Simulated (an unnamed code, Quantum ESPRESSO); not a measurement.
# Gate doping of 1T-HfO2, 2 layers, AB stacking, part 2 of 8

Wanted: induced charge and band edges of 1T-HfO2, 2 layers, AB stacking beside a charged plate.

Quantum ESPRESSO 7.5; plane-wave DFT, PBE, GBRV ultrasoft pseudopotentials; geometry by the unnamed code with PAW datasets.

So far: Starting point; Geometry from the unnamed code.

## 3. SCF with pw.x: neutral sheet, no gate

The neutral sheet is the reference for densities and bands.

Level of this step: plane-wave DFT, PBE, GBRV ultrasoft pseudopotentials (Quantum ESPRESSO 7.5).

The input, g0.in:

```
&control
  prefix = 'g0'
  outdir = './out'
  pseudo_dir = './pseudo'
  calculation = 'scf'
  tprnfor = .true.
  tefield = .true.
  dipfield = .true.
/
&system
  ibrav = 0
  nat = 6
  ntyp = 2
  ecutwfc = 40
  ecutrho = 200
  occupations = 'smearing'
  smearing = 'fd'
  degauss = 0.004
  edir = 3
  emaxpos = 0.179185
  eopreg = 0.01
  eamp = 0.0
  nbnd = 30
/
&electrons
  conv_thr = 1e-07
  mixing_beta = 0.4
  electron_maxstep = 120
  mixing_mode = 'local-TF'
/
ATOMIC_SPECIES
  O   15.9990  o_pbe_v1.2.uspp.F.UPF
  Hf  178.4900  hf_pbe_v1.uspp.F.UPF
CELL_PARAMETERS angstrom
  3.26072337209420 0.00000000000000 -0.00000000000000
  -1.63036168604710 2.82386927494724 0.00000000000000
  -0.00000000000000 -0.00000000000000 30.33718175170000
ATOMIC_POSITIONS crystal
  O   0.666666666667 0.333333333333 0.400898875440
  Hf  -0.000000000000 -0.000000000000 0.432764560483
  O   0.333333333333 0.666666666667 0.463922571039
  O   0.000000000000 -0.000000000000 0.536077431475
  Hf  0.333333333333 0.666666666667 0.567235436266
  O   0.666666666667 0.333333333333 0.599101125296
K_POINTS automatic
  12 12 1 0 0 0
```

Run with:

```sh
OMP_NUM_THREADS=1 mpirun -n 4 pw.x -nk 4 -in g0.in > g0.out
```

The program printed:

```text
Program PWSCF v.7.5 starts
[citation notice left out]

     Parallel version (MPI & OpenMP), running on       4 processor cores
     Number of MPI processes:                 4
     Threads/MPI process:                     1

     MPI processes distributed on     1 nodes
[...]
Current dimensions of program PWSCF are:
     Max number of different atomic species (ntypx) = 10
     Max number of k-points (npk) =  40000
     Max angular momentum in pseudopotentials (lmaxx) =  4
     Presently no symmetry can be used with electric field

     K-points division:     npool     =       4
     Subspace diagonalization in iterative solution of the eigenvalue problem:
     a serial algorithm will be used

     G-vector sticks info
     --------------------
     sticks:   dense  smooth     PW     G-vecs:    dense   smooth      PW
     Sum         517     421    139                89887    64611   12537

     Using Slab Decomposition

     bravais-lattice index     =            0
     lattice parameter (alat)  =       6.1619  a.u.
     unit-cell volume          =    1885.0826 (a.u.)^3
     number of atoms/cell      =            6
     number of atomic types    =            2
     number of electrons       =        48.00
     number of Kohn-Sham states=           30
     kinetic-energy cutoff     =      40.0000  Ry
     charge density cutoff     =     200.0000  Ry
     scf convergence threshold =      1.0E-07
     mixing beta               =       0.4000
     number of iterations used =            8  local-TF  mixing
     Exchange-correlation= SLA  PW   PBE  PBE
                           (   1   4   3   4   0   0   0)

     celldm(1)=   6.161874  celldm(2)=   0.000000  celldm(3)=   0.000000
     celldm(4)=   0.000000  celldm(5)=   0.000000  celldm(6)=   0.000000

     crystal axes: (cart. coord. in units of alat)
               a(1) = (   1.000000   0.000000  -0.000000 )
               a(2) = (  -0.500000   0.866025   0.000000 )
               a(3) = (  -0.000000  -0.000000   9.303820 )

     reciprocal axes: (cart. coord. in units 2 pi/alat)
               b(1) = (  1.000000  0.577350  0.000000 )
               b(2) = (  0.000000  1.154701  0.000000 )
               b(3) = (  0.000000  0.000000  0.107483 )

     PseudoPot. # 1 for O  read from file:
     ./pseudo/o_pbe_v1.2.uspp.F.UPF
     Pseudo is Ultrasoft + core correction, Zval =  6.0
     Generated by new atomic code, or converted to UPF format
     Using radial grid of  737 points,  5 beta functions with:
                l(1) =   0
                l(2) =   0
                l(3) =   1
                l(4) =   1
                l(5) =   2
     Q(r) pseudized with  8 coefficients,  rinner =    0.900   0.900   0.900
                                                       0.900   0.900

     PseudoPot. # 2 for Hf read from file:
     ./pseudo/hf_pbe_v1.uspp.F.UPF
     Pseudo is Ultrasoft + core correction, Zval = 12.0
     Generated by new atomic code, or converted to UPF format
     Using radial grid of  921 points,  8 beta functions with:
                l(1) =   0
                l(2) =   0
                l(3) =   0
                l(4) =   1
                l(5) =   1
                l(6) =   2
                l(7) =   2
                l(8) =   3
     Q(r) pseudized with  6 coefficients,  rinner =    1.200   1.200   1.200
                                                       1.200   1.200   1.200
                                                       1.200

     atomic species   valence    mass     pseudopotential
     O                 6.00    15.99900     O ( 1.00)
     Hf               12.00   178.49000     Hf( 1.00)

     No symmetry found

   Cartesian axes

     site n.     atom                  positions (alat units)
         1        O      tau(   1) = (   0.5000000   0.2886751   3.7298908  )
         2        Hf     tau(   2) = (   0.0000000  -0.0000000   4.0263634  )
         3        O      tau(   3) = (  -0.0000000   0.5773503   4.3162519  )
         4        O      tau(   4) = (   0.0000000   0.0000000   4.9875677  )
         5        Hf     tau(   5) = (  -0.0000000   0.5773503   5.2774561  )
         6        O      tau(   6) = (   0.5000000   0.2886751   5.5739287  )

     number of k points=    74  Fermi-Dirac smearing, width (Ry)=  0.0040
                       cart. coord. in units 2pi/alat
        k(    1) = (   0.0000000   0.0000000   0.0000000), wk =   0.0138889
        k(    2) = (   0.0000000   0.0962250   0.0000000), wk =   0.0277778
        k(    3) = (   0.0000000   0.1924501   0.0000000), wk =   0.0277778
        k(    4) = (   0.0000000   0.2886751   0.0000000), wk =   0.0277778
        k(    5) = (   0.0000000   0.3849002   0.0000000), wk =   0.0277778
        k(    6) = (   0.0000000   0.4811252   0.0000000), wk =   0.0277778
        k(    7) = (   0.0000000  -0.5773503   0.0000000), wk =   0.0138889
        k(    8) = (   0.0833333   0.0481125   0.0000000), wk =   0.0277778
        k(    9) = (   0.0833333   0.1443376   0.0000000), wk =   0.0277778
        k(   10) = (   0.0833333   0.2405626   0.0000000), wk =   0.0277778
[...]
k(   74) = (  -0.5000000  -0.8660254   0.0000000), wk =   0.0138889

     Dense  grid:    89887 G-vectors     FFT dimensions: (  27,  27, 270)

     Smooth grid:    64611 G-vectors     FFT dimensions: (  25,  25, 240)

     Check: negative core charge=   -0.000016

     Initial potential from superposition of free atoms

     starting charge      44.0000, renormalised to      48.0000

     negative rho (up, down):  2.270E-01 0.000E+00

     Adding external electric field

     Computed dipole along edir(3) :
        Dipole                0.0000 Ry au,          0.0000 Debye
        Dipole field          0.0000 Ry au,

        Potential amp.       -0.0000 Ry
        Total length         56.7557 bohr

     Starting wfcs are   42 randomized atomic wfcs

     Self-consistent Calculation

     iteration #  1     ecut=    40.00 Ry     beta= 0.40
     Davidson diagonalization with overlap
     ethr =  1.00E-02,  avg # of iterations =  8.9

     negative rho (up, down):  2.191E-01 0.000E+00

     Adding external electric field

     Computed dipole along edir(3) :
        Dipole                0.0348 Ry au,          0.0885 Debye
        Dipole field          0.0002 Ry au,

[...]
total energy              =    -447.99982518 Ry
     estimated scf accuracy    <       0.00179501 Ry

     iteration # 14     ecut=    40.00 Ry     beta= 0.40
[...]
c_bands:  2 eigenvalues not converged
[...]
negative rho (up, down):  2.372E-01 0.000E+00

[...]
Dipole                0.2061 Ry au,          0.5237 Debye
[...]
total energy              =    -447.99952318 Ry
     estimated scf accuracy    <       0.00141420 Ry

[...]
iteration # 20     ecut=    40.00 Ry     beta= 0.40
[...]
negative rho (up, down):  2.237E-01 0.000E+00

[...]
Dipole                0.0157 Ry au,          0.0399 Debye
[...]
total energy              =    -447.99870067 Ry
     estimated scf accuracy    <       0.00008318 Ry

     iteration # 21     ecut=    40.00 Ry     beta= 0.40
[...]
negative rho (up, down):  2.237E-01 0.000E+00

[...]
Dipole                0.0042 Ry au,          0.0107 Debye
[...]
total energy              =    -447.99869015 Ry
     estimated scf accuracy    <       0.00002970 Ry

     iteration # 22     ecut=    40.00 Ry     beta= 0.40
[...]
negative rho (up, down):  2.232E-01 0.000E+00

[...]
Dipole                0.0029 Ry au,          0.0073 Debye
[...]
total energy              =    -447.99869418 Ry
     estimated scf accuracy    <       0.00000706 Ry

     iteration # 23     ecut=    40.00 Ry     beta= 0.40
[...]
negative rho (up, down):  2.227E-01 0.000E+00

[...]
Dipole               -0.0008 Ry au,         -0.0020 Debye
[...]
total energy              =    -447.99869393 Ry
     estimated scf accuracy    <       0.00000284 Ry

     iteration # 24     ecut=    40.00 Ry     beta= 0.40
[...]
negative rho (up, down):  2.225E-01 0.000E+00

[...]
Dipole               -0.0020 Ry au,         -0.0050 Debye
[...]
total energy              =    -447.99869393 Ry
     estimated scf accuracy    <       0.00000125 Ry

     iteration # 25     ecut=    40.00 Ry     beta= 0.40
[...]
negative rho (up, down):  2.224E-01 0.000E+00

[...]
Dipole               -0.0006 Ry au,         -0.0015 Debye
[...]
total energy              =    -447.99869364 Ry
     estimated scf accuracy    <       0.00000069 Ry

     iteration # 26     ecut=    40.00 Ry     beta= 0.40
[...]
negative rho (up, down):  2.223E-01 0.000E+00

[...]
Dipole                0.0005 Ry au,          0.0014 Debye
[...]
total energy              =    -447.99869357 Ry
     estimated scf accuracy    <       0.00000022 Ry

     iteration # 27     ecut=    40.00 Ry     beta= 0.40
[...]
negative rho (up, down):  2.223E-01 0.000E+00

[...]
Dipole               -0.0001 Ry au,         -0.0001 Debye
[...]
End of self-consistent calculation

          k = 0.0000 0.0000 0.0000 (  8083 PWs)   bands (ev):

   -63.5239 -63.5227 -32.3908 -32.3740 -31.9372 -31.9372 -31.9359 -31.9359
   -20.5264 -20.3146 -18.6377 -18.4411  -7.1274  -7.0150  -7.0150  -6.9275
    -6.9275  -6.1256  -4.4111  -3.6964  -3.6964  -3.5739  -3.5739  -3.4332
     1.7584   1.7584   1.8267   1.8267   2.2267   2.4016

          k = 0.0000 0.0962 0.0000 (  8051 PWs)   bands (ev):

   -63.5216 -63.5204 -32.3800 -32.3635 -31.9928 -31.9915 -31.9469 -31.9456
   -20.4180 -20.2071 -18.6995 -18.5152  -7.1520  -6.9524  -6.9347  -6.8381
    -6.8075  -6.0608  -4.3184  -4.0034  -3.8361  -3.8042  -3.6600  -3.3335
     1.7711   1.8117   1.9141   1.9928   2.4542   2.5321

          k = 0.0000 0.1925 0.0000 (  8035 PWs)   bands (ev):

   -63.5155 -63.5143 -32.3506 -32.3356 -32.1405 -32.1390 -31.9733 -31.9719
   -20.1306 -19.9232 -18.8545 -18.7034  -7.1414  -6.7668  -6.7170  -6.5948
    -6.5497  -5.9820  -4.7333  -4.4092  -4.0534  -3.8745  -3.8543  -3.2624
     1.7048   1.8105   2.3189   2.4087   2.7503   2.9469

          k = 0.0000 0.2887 0.0000 (  8033 PWs)   bands (ev):

   -63.5070 -63.5058 -32.3507 -32.3447 -32.2930 -32.2839 -32.0092 -32.0078
   -19.7909 -19.5938 -19.0003 -18.8916  -7.1110  -6.5939  -6.4326  -6.3901
    -6.2708  -5.9898  -5.2704  -4.5572  -4.3087  -4.1087  -3.5901  -3.2769
     1.5823   1.8465   2.8201   2.8245   2.9110   3.1912

          k = 0.0000 0.3849 0.0000 (  8041 PWs)   bands (ev):

   -63.4986 -63.4974 -32.5255 -32.5238 -32.2596 -32.2510 -32.0448 -32.0432
   -19.6535 -19.5056 -18.9236 -18.8287  -7.3471  -6.9199  -6.1867  -6.1866
    -5.9784  -5.7649  -5.2077  -4.4635  -4.3216  -4.2575  -3.6403  -3.3499
     1.4577   1.8919   2.7354   3.0769   3.2816   3.3507

          k = 0.0000 0.4811 0.0000 (  8074 PWs)   bands (ev):

   -63.4924 -63.4912 -32.6555 -32.6541 -32.2279 -32.2222 -32.0707 -32.0690
   -19.7124 -19.6141 -18.6846 -18.6110  -7.7375  -7.2779  -6.0549  -5.8839
    -5.8102  -5.3518  -4.9015  -4.4955  -4.2886  -4.1630  -3.8631  -3.4873
     1.3452   1.9190   2.6435   2.8324   3.5881   3.6369

[...]
the Fermi energy is     0.0085 ev

!    total energy              =    -447.99869354 Ry
     estimated scf accuracy    <       0.00000008 Ry
     smearing contrib. (-TS)   =      -0.00000000 Ry
     internal energy E=F+TS    =    -447.99869354 Ry

     The total energy is F=E-TS. E is the sum of the following terms:
     one-electron contribution =   -4815.55872665 Ry
     hartree contribution      =    2411.26463627 Ry
     xc contribution           =    -180.94952627 Ry
     ewald contribution        =    2137.24492311 Ry
     electric field correction =       0.00000000 Ry

     convergence has been achieved in  27 iterations

     negative rho (up, down):  2.223E-01 0.000E+00

     Forces acting on atoms (cartesian axes, Ry/au):

     atom    1 type  1   force =    -0.00000002   -0.00000002    0.00289198
     atom    2 type  2   force =     0.00000010    0.00000002   -0.00382811
     atom    3 type  1   force =     0.00000007    0.00000010   -0.00486584
     atom    4 type  1   force =    -0.00000013    0.00000006    0.00480229
     atom    5 type  2   force =    -0.00000001   -0.00000013    0.00388300
     atom    6 type  1   force =    -0.00000000   -0.00000003   -0.00288332

     Total force =     0.009651     Total SCF correction =     0.000460

[...]
=------------------------------------------------------------------------------=
   JOB DONE.
=------------------------------------------------------------------------------=
[key lines of the parts left out:]
Dipole field         -0.0000 Ry au,
```

Read from the output:

| Property | Result |
| --- | --- |
| free energy | -6095.3327 eV |
| Fermi energy | 0.0085 eV |
| dipole along the normal | -2.08e-5 e·Å |
| valence top, on the run's zero | -3.233 eV |
| conduction bottom, on the run's zero | 1.297 eV |
| gap by band count | 4.529 eV |

The run needed 27 iterations to bring the estimated error under 1e-07 Ry.

## 4. Density by pp.x

The density shows how far the electrons spill into the vacuum.

The input, g0.rho.in:

```
&inputpp
  prefix = 'g0'
  outdir = './out'
  filplot = 'g0.rho.dat'
  plot_num = 0
/
```

Run with:

```sh
OMP_NUM_THREADS=1 mpirun -n 4 pp.x -in g0.rho.in > g0.rho.out
```

The program printed:

```text
[banner, memory and clock lines left out]
Program POST-PROC v.7.5 starts

          URL

     ./out/g0.save/

     IMPORTANT: XC functional enforced from input :
     Exchange-correlation= PBE
                           (   1   4   3   4   0   0   0)
     Any further DFT definition will be discarded
     Please, verify this is what you really want

     Check: negative core charge=   -0.000016

     negative rho (up, down):  2.223E-01 0.000E+00

     Adding external electric field

     Computed dipole along edir(3) :
        Dipole               -0.0001 Ry au,         -0.0001 Debye
        Dipole field         -0.0000 Ry au,

        Potential amp.        0.0000 Ry
        Total length         56.7557 bohr

     Calling punch_plot, plot_num =   0
     Writing data to file  g0.rho.dat
     Message from routine chdens:
     namelist plot not found or invalid, exiting
```

This step gave:

```
electrons by integration : 48.00 e
```

The valence density, planar mean oscillates, so the rows of the table below give means over windows of 0.67 Å about each position, cut where the curve ends. Its maxima inside the range that stand out by 2 % of the span (Å: e/Å³): 12.81: 1.02, 13.48: 1.03, 16.85: 1.03, 17.53: 1.02. Its minima: 13.15: 0.903, 15.17: 0.0757, 17.19: 0.903.

Mean over planes. Table of valence density, planar mean by z; means over each step:

z (Å), valence density, planar mean (e/Å³) and a bar:
```
     9.05       0.00 
     9.72       0.00 
    10.39       0.00 
    11.06       0.05 #
    11.73       0.42 #############
    12.40       0.89 ############################
    13.07       0.96 ##############################
    13.74       0.95 #############################
    14.41       0.54 #################
    15.08       0.10 ###
    15.75       0.35 ###########
    16.42       0.89 ############################
    17.09       0.97 ##############################
    17.76       0.94 #############################
    18.43       0.61 ###################
    19.10       0.09 ###
    19.77       0.01 
    20.44       0.00 
    21.11       0.00
```

Valence density in the ca plane at fractional y = 0.667, with atoms of O and Hf within 0.2 Å of it. It is the smooth field of the valence electrons, not physical close to the nuclei.

Values in e/Å³, 5 rows by 16 columns, each cell a mean:
```
0.0 0.0 0.0 0.0 0.0 0.0 0.0 0.4 0.6 0.2 0.1 0.3 0.3 0.3 0.1 0.0
0.0 0.0 0.0 0.0 0.0 0.0 0.0 0.2 0.4 0.3 0.1 0.2 0.4 0.4 0.1 0.0
0.0 0.0 0.0 0.0 0.0 0.0 0.0 0.1 0.3 3.0 0.7 0.2 2.6 1.8 0.0 0.0
0.0 0.0 0.0 0.0 0.0 0.0 0.0 0.0 0.4 4.5 1.0 0.2 2.0 2.0 0.0 0.0
0.0 0.0 0.0 0.0 0.0 0.0 0.0 0.1 0.3 0.7 0.2 0.2 1.0 0.6 0.1 0.0
```
Columns run along c (16.0 Å, from fractional 0.15 to 0.68 of the cell), rows up along a (3.3 Å). Atoms in or near the plane, at fractional coordinates: O at (0.46, 0.33), Hf at (0.57, 0.33).

## 5. Potential by pp.x

The neutral sheet's potential is written as the reference.

The input, g0.pot.in:

```
&inputpp
  prefix = 'g0'
  outdir = './out'
  filplot = 'g0.pot.dat'
  plot_num = 11
/
```

Run with:

```sh
OMP_NUM_THREADS=1 mpirun -n 4 pp.x -in g0.pot.in > g0.pot.out
```

[end of part 2 of 8]

[Logs are printed without paths, hosts, clocks, repeated set-up lines and the standing remarks that a program may print on its own settings, such as how far it seeks lower states.]

[Hosts, paths, dates, database ids (printed as entryN), source tags and the programs' standing remarks are cut or masked in the printed files.]

[Maps of the electrostatic potential energy from the unnamed code leave out the sawtooth potential of an applied field or a dipole correction, so their vacuum need not be flat; planar profiles and work functions include it.]
